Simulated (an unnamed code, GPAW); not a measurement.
## Work function of 1T-CrSTe under 1T-VSe2, AA' at several levels

Aim: the work function of both faces of 1T-CrSTe under 1T-VSe2, AA', and its spread over functionals and bases.

Main program and level: GPAW 26.7.0 and the unnamed code; unnamed-code plane waves; layer without images along its normal, relaxation of atoms and in-plane cell, with D3(BJ) dispersion, in the first sound run; inputs show where later runs differ.

Report form: the programs' logs are mostly left out.

## 1. The structure

The cell holds 6 atoms: 1 Te, 1 Cr, 1 S, 2 Se and 1 V. Its edges and angles: a = 3.348 Å, b = 3.347 Å, c = 25.615 Å, α = 90.0°, β = 90.0°, γ = 120.0°. Regions: layer 1: 1T-CrSTe, 3 atoms (1 Te, 1 Cr and 1 S); layer 2: 1T-VSe2, 3 atoms (2 Se and 1 V). Vacuum lies along c.

## 2. Relaxation

The atoms are relaxed first, since the surface dipole, and with it the work function, follows the positions of the outer layers.

Input file input.yaml:

```yaml
crystal:
  lattice:
    - [3.3475, 0.0, 0.0]
    - [-1.67375, 2.8990200392, 0.0]
    - [0.0, 0.0, 25.6153779803]
  atoms:
    - { symbol: Te, position: [0.6666666667, 0.3333333333, 0.3123123932] }
    - { symbol: Cr, position: [0.0, 0.0, 0.3827277643], spin: 3.0 }
    - { symbol: S, position: [0.3333333333, 0.6666666667, 0.4323032478] }
    - { symbol: Se, position: [0.6666666667, 0.3333333333, 0.5513723477] }
    - { symbol: V, position: [0.3333333333, 0.6666666667, 0.6195299772], spin: 1.0 }
    - { symbol: Se, position: [0.0, 0.0, 0.6876876068] }
  periodic: [true, true, false]
magnetization:
  spin_polarized: true
kpoints:
  mp_grid: { grid: [9, 9, 1] }
hamiltonian:
  xc: pbe
  dispersion: d3bj
scf:
  occupations: { method: fermi_dirac, width: 0.05 }
relax:
  f_tol: 0.01
  max_steps: 90
  cell: {}
```

Command:

```sh
$ dft run input.yaml --threads 4 --pin off --max-ram 8192MiB --backend cpu --events-out ev --progress --plain --runs-dir out
```

Run time: 82 s. Hardware: 4 threads of Intel Xeon Platinum 8488C (Sapphire Rapids), shared host; peak memory 1.4 GiB; 5.1 min of CPU time.

The steps of the relaxation:

```csv
step,energy less that of the first step (eV),largest force component (eV/Å),volume (Å³)
1,0.0000,1.7657,417.59
2,-0.4318,0.3671,419.41
3,-0.4565,0.1647,418.71
4,-0.4587,0.0544,420.21
5,-0.4593,0.0152,420.13
6,-0.4593,0.0054,420.26
7*,-0.4594,0.0054,420.26
```

Relaxation steps marked * repeat the geometry before them on a plane-wave basis chosen anew for their cell, so energy and pressure can jump there.

Forces are held to the 6 operations that the run works with; a distortion that breaks them can't arise in this run.

```
cell as run  before  after  change
      a (Å)   3.348  3.358  +0.3 %
      b (Å)   3.347  3.358  +0.3 %
```

The atoms that moved most (Å, along periodic axes as changes of fractional coordinates times the final cell, across vacuum about the mean position):

```
atom     dx     dy      dz  length
 Se6  0.000  0.000  -0.354   0.354
 Cr2  0.000  0.000   0.246   0.246
  S3  0.000  0.000   0.176   0.176
  V5  0.000  0.000  -0.173   0.173
 Te1  0.000  0.000   0.086   0.086
 Se4  0.000  0.000   0.018   0.018
```

Final coordinates:

```xyz
6
Lattice="3.3582 0.0000 0.0000 -1.6791 2.9083 0.0000 0.0000 0.0000 43.0308" Properties=species:S:1:pos:R:3
Te    1.6791    0.9694    8.0863
Cr    0.0000    0.0000   10.0495
S     0.0000    1.9388   11.2500
Se    1.6791    0.9694   14.1420
V     0.0000    1.9388   15.6965
Se    0.0000    0.0000   17.2615
```

Numbers from this step:

| Property | Result |
| --- | --- |
| free energy | -25115.7322 eV |
| smearing term TS | 0.02042 eV |
| magnetization | 3.220 μB |
| absolute magnetization | 3.912 μB |
| site moments | -0.07747, 2.325, -0.06008, -0.04421, 0.6755, -0.04422 μB |
| symmetry operations | 6 |

Site moment by atom:

```csv
atom,site moment (μB)
Te1,-0.08
Cr2,2.33
S3,-0.06
Se4,-0.04
V5,0.68
Se6,-0.04
```

The relaxation lowered the energy of the cell by 0.459 eV.

## 3. The slab's potential

With the geometry fixed, the planar mean of the potential gives the vacuum level on each side.

This step: GPAW, PAW setups; slab in vacuum (GPAW 26.7.0).

The cell differs from the one that the last finished run ended in (c 43.031 → 25.175 Å).

Input file run.py:

```python
import json
import numpy as np
from ase import Atoms
from gpaw import GPAW, PW

slab = Atoms(
    ['Te', 'Cr', 'S', 'Se', 'V', 'Se'],
    positions=[
        [1.67909, 0.96942, 8.00000],
        [0.00000, 0.00000, 9.96321],
        [0.00000, 1.93885, 11.16368],
        [1.67909, 0.96942, 14.05563],
        [0.00000, 1.93885, 15.61011],
        [-0.00000, 0.00000, 17.17515]],
    cell=[[3.35818, 0.0, 0.0], [-1.67909, 2.90827, 0.0], [0.0, 0.0, 25.1751]],
    pbc=[True, True, False],
    magmoms=[0.0, 3.0, 0.0, 0.0, 1.0, 0.0])

slab.calc = GPAW(mode=PW(400), xc='PBE', kpts={'size': (9, 9, 1), 'gamma': True},
                 occupations={'name': 'fermi-dirac', 'width': 0.05}, nbands='140%',
                 convergence={'density': 1e-05}, maxiter=200,
                 poissonsolver={'dipolelayer': 'xy'},
                 symmetry={'tolerance': 1e-3}, txt='slab.txt')
result = {}
energy = slab.get_potential_energy()
fermi = slab.calc.get_fermi_level()
v = slab.calc.get_electrostatic_potential().mean((0, 1)) - fermi
n = slab.calc.get_pseudo_density().mean((0, 1))
L = slab.cell[2, 2]
z = np.arange(len(v)) * L / len(v)
low, high = slab.positions[:, 2].min(), slab.positions[:, 2].max()
below, above = np.interp([low - 5.8, high + 5.8], z, v)
slopes = [np.interp(x, z, np.gradient(v, z)) for x in (low - 5.8, high + 5.8)]
eps = np.array([[slab.calc.get_eigenvalues(k, s) for k in range(len(slab.calc.get_ibz_k_points()))]
                for s in range(slab.calc.get_number_of_spins())]) - fermi
top, bottom = eps[eps < 0].max(), eps[eps > 0].min()
dipole = slab.get_dipole_moment()[2]
print(f'energy {energy:.4f} eV, Fermi level {fermi:.4f} eV, dipole {dipole:.5f} e A')
print(f'potential 5.8 A off the faces, from the Fermi level: lower {below:.4f} eV, upper {above:.4f} eV')
print(f'slope of the potential there: lower {slopes[0]:.5f}, upper {slopes[1]:.5f} eV/A')
print(f'nearest levels on the mesh: {top:.4f} and {bottom:.4f} eV')
print('magnetic moment', round(slab.get_magnetic_moment(), 3))
result.update(energy=energy, fermi=fermi, dipole=dipole, below=below, above=above, slopes=slopes, edges=[top, bottom],
              z=z.tolist(), v=v.tolist(), n=n.tolist(), positions=slab.positions.tolist(),
              forces=slab.get_forces(apply_constraint=False).tolist(), moments=slab.get_magnetic_moments().tolist())
json.dump(result, open('result.json', 'w'))
```

Command:

```sh
$ OMP_NUM_THREADS=1 OPENBLAS_NUM_THREADS=1 python run.py
```

Numbers from this step:

```yaml
dipole_along_the_normal: -0.02542 e·Å
levels_nearest_the_fermi_level_on_the_mesh: -0.04714, 0.02117 eV from the Fermi level
upper_work_function: 5.021 eV
lower_work_function: 4.551 eV
site_moments: -0.07280, 2.466, -0.07182, -0.04013, 0.7120, -0.03975 μB
sum_of_the_site_moments: 2.953 μB
```

The electrostatic potential energy of an electron (without an applied field's), less the Fermi level, planar mean oscillates, so the rows of the table below give means over windows of 1 Å about each position, cut where the curve ends. Its maxima inside the range that stand out by 2 % of the span (Å: eV): 9.1: -2.35, 10.6: -8.21, 12.6: 4.08, 14.9: -4.97, 16.4: -4.76. Its minima: 8.0: -23.6, 10.0: -12.9, 11.1: -17.2, 14.1: -19.8, 15.6: -13.2, 17.2: -19.7.

Electrostatic potential energy of an electron (without an applied field's), less the Fermi level, planar mean against z; means over each step:

| z (Å) | electrostatic potential energy of an electron (without an applied field's), less the Fermi level, planar mean (eV) |
| --- | --- |
| 0 | 4.64 |
| 1 | 4.55 |
| 2 | 4.55 |
| 3 | 4.55 |
| 4 | 4.55 |
| 5 | 4.53 |
| 6 | 4.19 |
| 7 | -1.15 |
| 8 | -18.6 |
| 9 | -4.65 |
| 10 | -10.5 |
| 11 | -12.6 |
| 12 | 0.487 |
| 13 | 1.77 |
| 14 | -14.1 |
| 15 | -7.65 |
| 16 | -8.82 |
| 17 | -13.9 |
| 18 | -0.926 |
| 19 | 4.70 |
| 20 | 5.00 |
| 21 | 5.02 |
| 22 | 5.02 |
| 23 | 5.02 |
| 24 | 5.02 |
| 25 | 4.98 |

The pseudo valence density, planar mean oscillates, so the rows of the table below give means over windows of 1 Å about each position, cut where the curve ends. Its maxima inside the range that stand out by 2 % of the span (Å: e/Å³): 7.6: 0.325, 8.6: 0.364, 10.1: 0.532, 13.6: 0.372, 14.5: 0.445, 15.5: 1.49, 16.8: 0.440, 17.6: 0.367. Its minima: 8.0: 0.108, 9.2: 0.267, 12.6: 0.0624, 14.1: 0.209, 14.9: 0.404, 16.4: 0.396, 17.2: 0.208.

The pseudo valence density, planar mean by z; means over each step:

| z (Å) | pseudo valence density, planar mean (e/Å³) |
| --- | --- |
| 4 | 5.7e-5 |
| 5 | 9.7e-4 |
| 6 | 0.0163 |
| 7 | 0.181 |
| 8 | 0.230 |
| 9 | 0.305 |
| 10 | 0.468 |
| 11 | 0.442 |
| 12 | 0.197 |
| 13 | 0.148 |
| 14 | 0.323 |
| 15 | 0.656 |
| 16 | 0.871 |
| 17 | 0.342 |
| 18 | 0.205 |
| 19 | 0.0166 |
| 20 | 8.0e-4 |
| 21 | 4.5e-5 |

Site moment by atom:

```csv
atom,site moment (μB)
Te1,-0.07
Cr2,2.47
S3,-0.07
Se4,-0.04
V5,0.71
Se6,-0.04
```

Force by atom:

```
atom  x (eV/Å)  y (eV/Å)  z (eV/Å)   size
 Te1     0.000     0.000    -0.137  0.137
 Cr2     0.000     0.000    -0.178  0.178
  S3     0.000     0.000     0.109  0.109
 Se4     0.000     0.000    -0.031  0.031
  V5     0.000     0.000     0.059  0.059
 Se6     0.000     0.000     0.179  0.179
```

The potential is flat to 4.9e-6 eV/Å where it is read, so the vacuum is wide enough. The geometry is the other program's minimum (found with a dispersion term); here the largest force on a free atom is 0.18 eV/Å.

## 4. Self-consistent run: xc = "RPBE"

The same geometry under RPBE, to see how far the functional moves the levels against the vacuum.

run.py: that of step 3 with these lines changed.

```diff
@@ -18,3 +18,3 @@
 
-slab.calc = GPAW(mode=PW(400), xc='PBE', kpts={'size': (9, 9, 1), 'gamma': True},
+slab.calc = GPAW(mode=PW(400), xc='RPBE', kpts={'size': (9, 9, 1), 'gamma': True},
                  occupations={'name': 'fermi-dirac', 'width': 0.05}, nbands='140%',
```

Numbers from this step:

```
dipole along the normal                    : -0.02586 e·Å
levels nearest the Fermi level on the mesh : -0.02283, 0.004789 eV from the Fermi level
upper work function                        : 4.931 eV
lower work function                        : 4.452 eV
site moments                               : -0.07703, 2.514, -0.08139, -0.04780, 0.7594, -0.04760 μB
sum of the site moments                    : 3.019 μB
```

The electrostatic potential energy of an electron (without an applied field's), less the Fermi level, planar mean oscillates, so the rows of the table below give means over windows of 1 Å about each position, cut where the curve ends. Its maxima inside the range that stand out by 2 % of the span (Å: eV): 9.1: -2.47, 10.6: -8.31, 12.6: 3.95, 14.9: -5.07, 16.4: -4.86. Its minima: 8.0: -23.7, 10.0: -13.0, 11.1: -17.3, 14.1: -19.9, 15.6: -13.3, 17.2: -19.8.

Table of electrostatic potential energy of an electron (without an applied field's), less the Fermi level, planar mean by z; means over each step:

z (Å), electrostatic potential energy of an electron (without an applied field's), less the Fermi level, planar mean (eV) and a bar from the least value:
```
        0        4.5 ##############################
        1        4.5 #############################
        2        4.5 #############################
        3        4.5 #############################
        4        4.5 #############################
        5        4.4 #############################
        6        4.1 #############################
        7       -1.2 ######################
        8      -18.7 
        9       -4.8 ##################
       10      -10.6 ##########
       11      -12.7 ########
       12        0.4 ########################
       13        1.7 ##########################
       14      -14.2 ######
       15       -7.7 ##############
       16       -8.9 ############
       17      -14.0 ######
       18       -1.0 ######################
       19        4.6 ##############################
       20        4.9 ##############################
       21        4.9 ##############################
       22        4.9 ##############################
       23        4.9 ##############################
       24        4.9 ##############################
       25        4.9 ##############################
```

The pseudo valence density, planar mean by z:

z (Å), pseudo valence density, planar mean (e/Å³) and a bar:
```
      4.0       0.00 
      4.5       0.00 
      5.0       0.00 
      5.5       0.00 
      6.0       0.01 
      6.5       0.05 #
      7.0       0.17 ####
      7.5       0.32 #######
      8.0       0.12 ###
      8.5       0.35 #######
      9.0       0.28 ######
      9.5       0.32 #######
     10.0       0.52 ###########
     10.5       0.49 ##########
     11.0       0.44 #########
     11.5       0.38 ########
     12.0       0.18 ####
     12.5       0.07 #
     13.0       0.11 ##
     13.5       0.32 #######
     14.0       0.24 #####
     14.5       0.44 #########
     15.0       0.47 ##########
     15.5       1.43 ##############################
     16.0       0.78 ################
     16.5       0.41 #########
     17.0       0.32 #######
     17.5       0.34 #######
     18.0       0.20 ####
     18.5       0.05 #
     19.0       0.01 
     19.5       0.00 
     20.0       0.00 
     20.5       0.00
```

Site moment by atom:

```csv
atom,site moment (μB)
Te1,-0.08
Cr2,2.51
S3,-0.08
Se4,-0.05
V5,0.76
Se6,-0.05
```

Force by atom:

```
atom  x (eV/Å)  y (eV/Å)  z (eV/Å)   size
 Te1     0.000     0.000    -0.390  0.390
 Cr2     0.000     0.000    -0.255  0.255
  S3     0.000     0.000     0.309  0.309
 Se4     0.000     0.000    -0.139  0.139
  V5     0.000     0.000     0.063  0.063
 Se6     0.000     0.000     0.412  0.412
```

The upper face's work function is 4.931 eV, against 5.021 eV in the first plane-wave PBE run at this geometry.

## 5. OptPBE vdW: xc = "optPBE-vdW"

The same geometry under optPBE-vdW, to see how far the functional moves the levels against the vacuum (the van der Waals functionals take revPBE setups).

run.py: that of step 4 with these lines changed.

```diff
@@ -18,3 +18,3 @@
 
-slab.calc = GPAW(mode=PW(400), xc='RPBE', kpts={'size': (9, 9, 1), 'gamma': True},
+slab.calc = GPAW(mode=PW(400), xc='optPBE-vdW', kpts={'size': (9, 9, 1), 'gamma': True},
                  occupations={'name': 'fermi-dirac', 'width': 0.05}, nbands='140%',
```

Numbers from this step:

| Property | Result |
| --- | --- |
| dipole along the normal | -0.02644 e·Å |
| levels nearest the Fermi level on the mesh | -0.04355, 0.02652 eV from the Fermi level |
| upper work function | 5.246 eV |
| lower work function | 4.757 eV |
| site moments | -0.07337, 2.461, -0.06827, -0.03873, 0.7058, -0.03855 μB |
| sum of the site moments | 2.948 μB |

The electrostatic potential energy of an electron (without an applied field's), less the Fermi level, planar mean by z:

```
z (Å)  electrostatic potential energy of an electron (without an applied field's), less the Fermi level, planar mean (eV)
  0.0                                                                                                                5.00
  0.5                                                                                                                4.76
  1.0                                                                                                                4.76
  1.5                                                                                                                4.76
  2.0                                                                                                                4.76
  2.5                                                                                                                4.76
  3.0                                                                                                                4.76
  3.5                                                                                                                4.76
  4.0                                                                                                                4.76
  4.5                                                                                                                4.75
  5.0                                                                                                                4.74
  5.5                                                                                                                4.68
  6.0                                                                                                                4.46
  6.5                                                                                                                3.60
  7.0                                                                                                               0.245
  7.5                                                                                                               -10.8
  8.0                                                                                                               -23.5
  8.5                                                                                                               -11.3
  9.0                                                                                                               -2.54
  9.5                                                                                                               -6.29
 10.0                                                                                                               -12.7
 10.5                                                                                                               -8.15
 11.0                                                                                                               -15.4
 11.5                                                                                                               -8.49
 12.0                                                                                                                1.96
 12.5                                                                                                                4.15
 13.0                                                                                                                2.82
 13.5                                                                                                               -4.43
 14.0                                                                                                               -19.2
 14.5                                                                                                               -9.45
 15.0                                                                                                               -5.57
 15.5                                                                                                               -12.7
 16.0                                                                                                               -8.54
 16.5                                                                                                               -5.40
 17.0                                                                                                               -17.3
 17.5                                                                                                               -11.6
 18.0                                                                                                               0.663
 18.5                                                                                                                4.17
 19.0                                                                                                                4.99
 19.5                                                                                                                5.18
 20.0                                                                                                                5.23
 20.5                                                                                                                5.24
 21.0                                                                                                                5.25
 21.5                                                                                                                5.25
 22.0                                                                                                                5.25
 22.5                                                                                                                5.25
 23.0                                                                                                                5.25
 23.5                                                                                                                5.25
 24.0                                                                                                                5.25
 24.5                                                                                                                5.25
 25.0                                                                                                                5.12
```

The upper face's work function is 5.246 eV, against 5.021 eV in the first plane-wave PBE run at this geometry.

(Part 1 of 2 ends here.)

[Logs are printed without paths, hosts, clocks, repeated set-up lines and the standing remarks that a program may print on its own settings, such as how far it seeks lower states.]

[Hosts, paths, dates, database ids (printed as entryN), source tags and the programs' standing remarks are cut or masked in the printed files.]
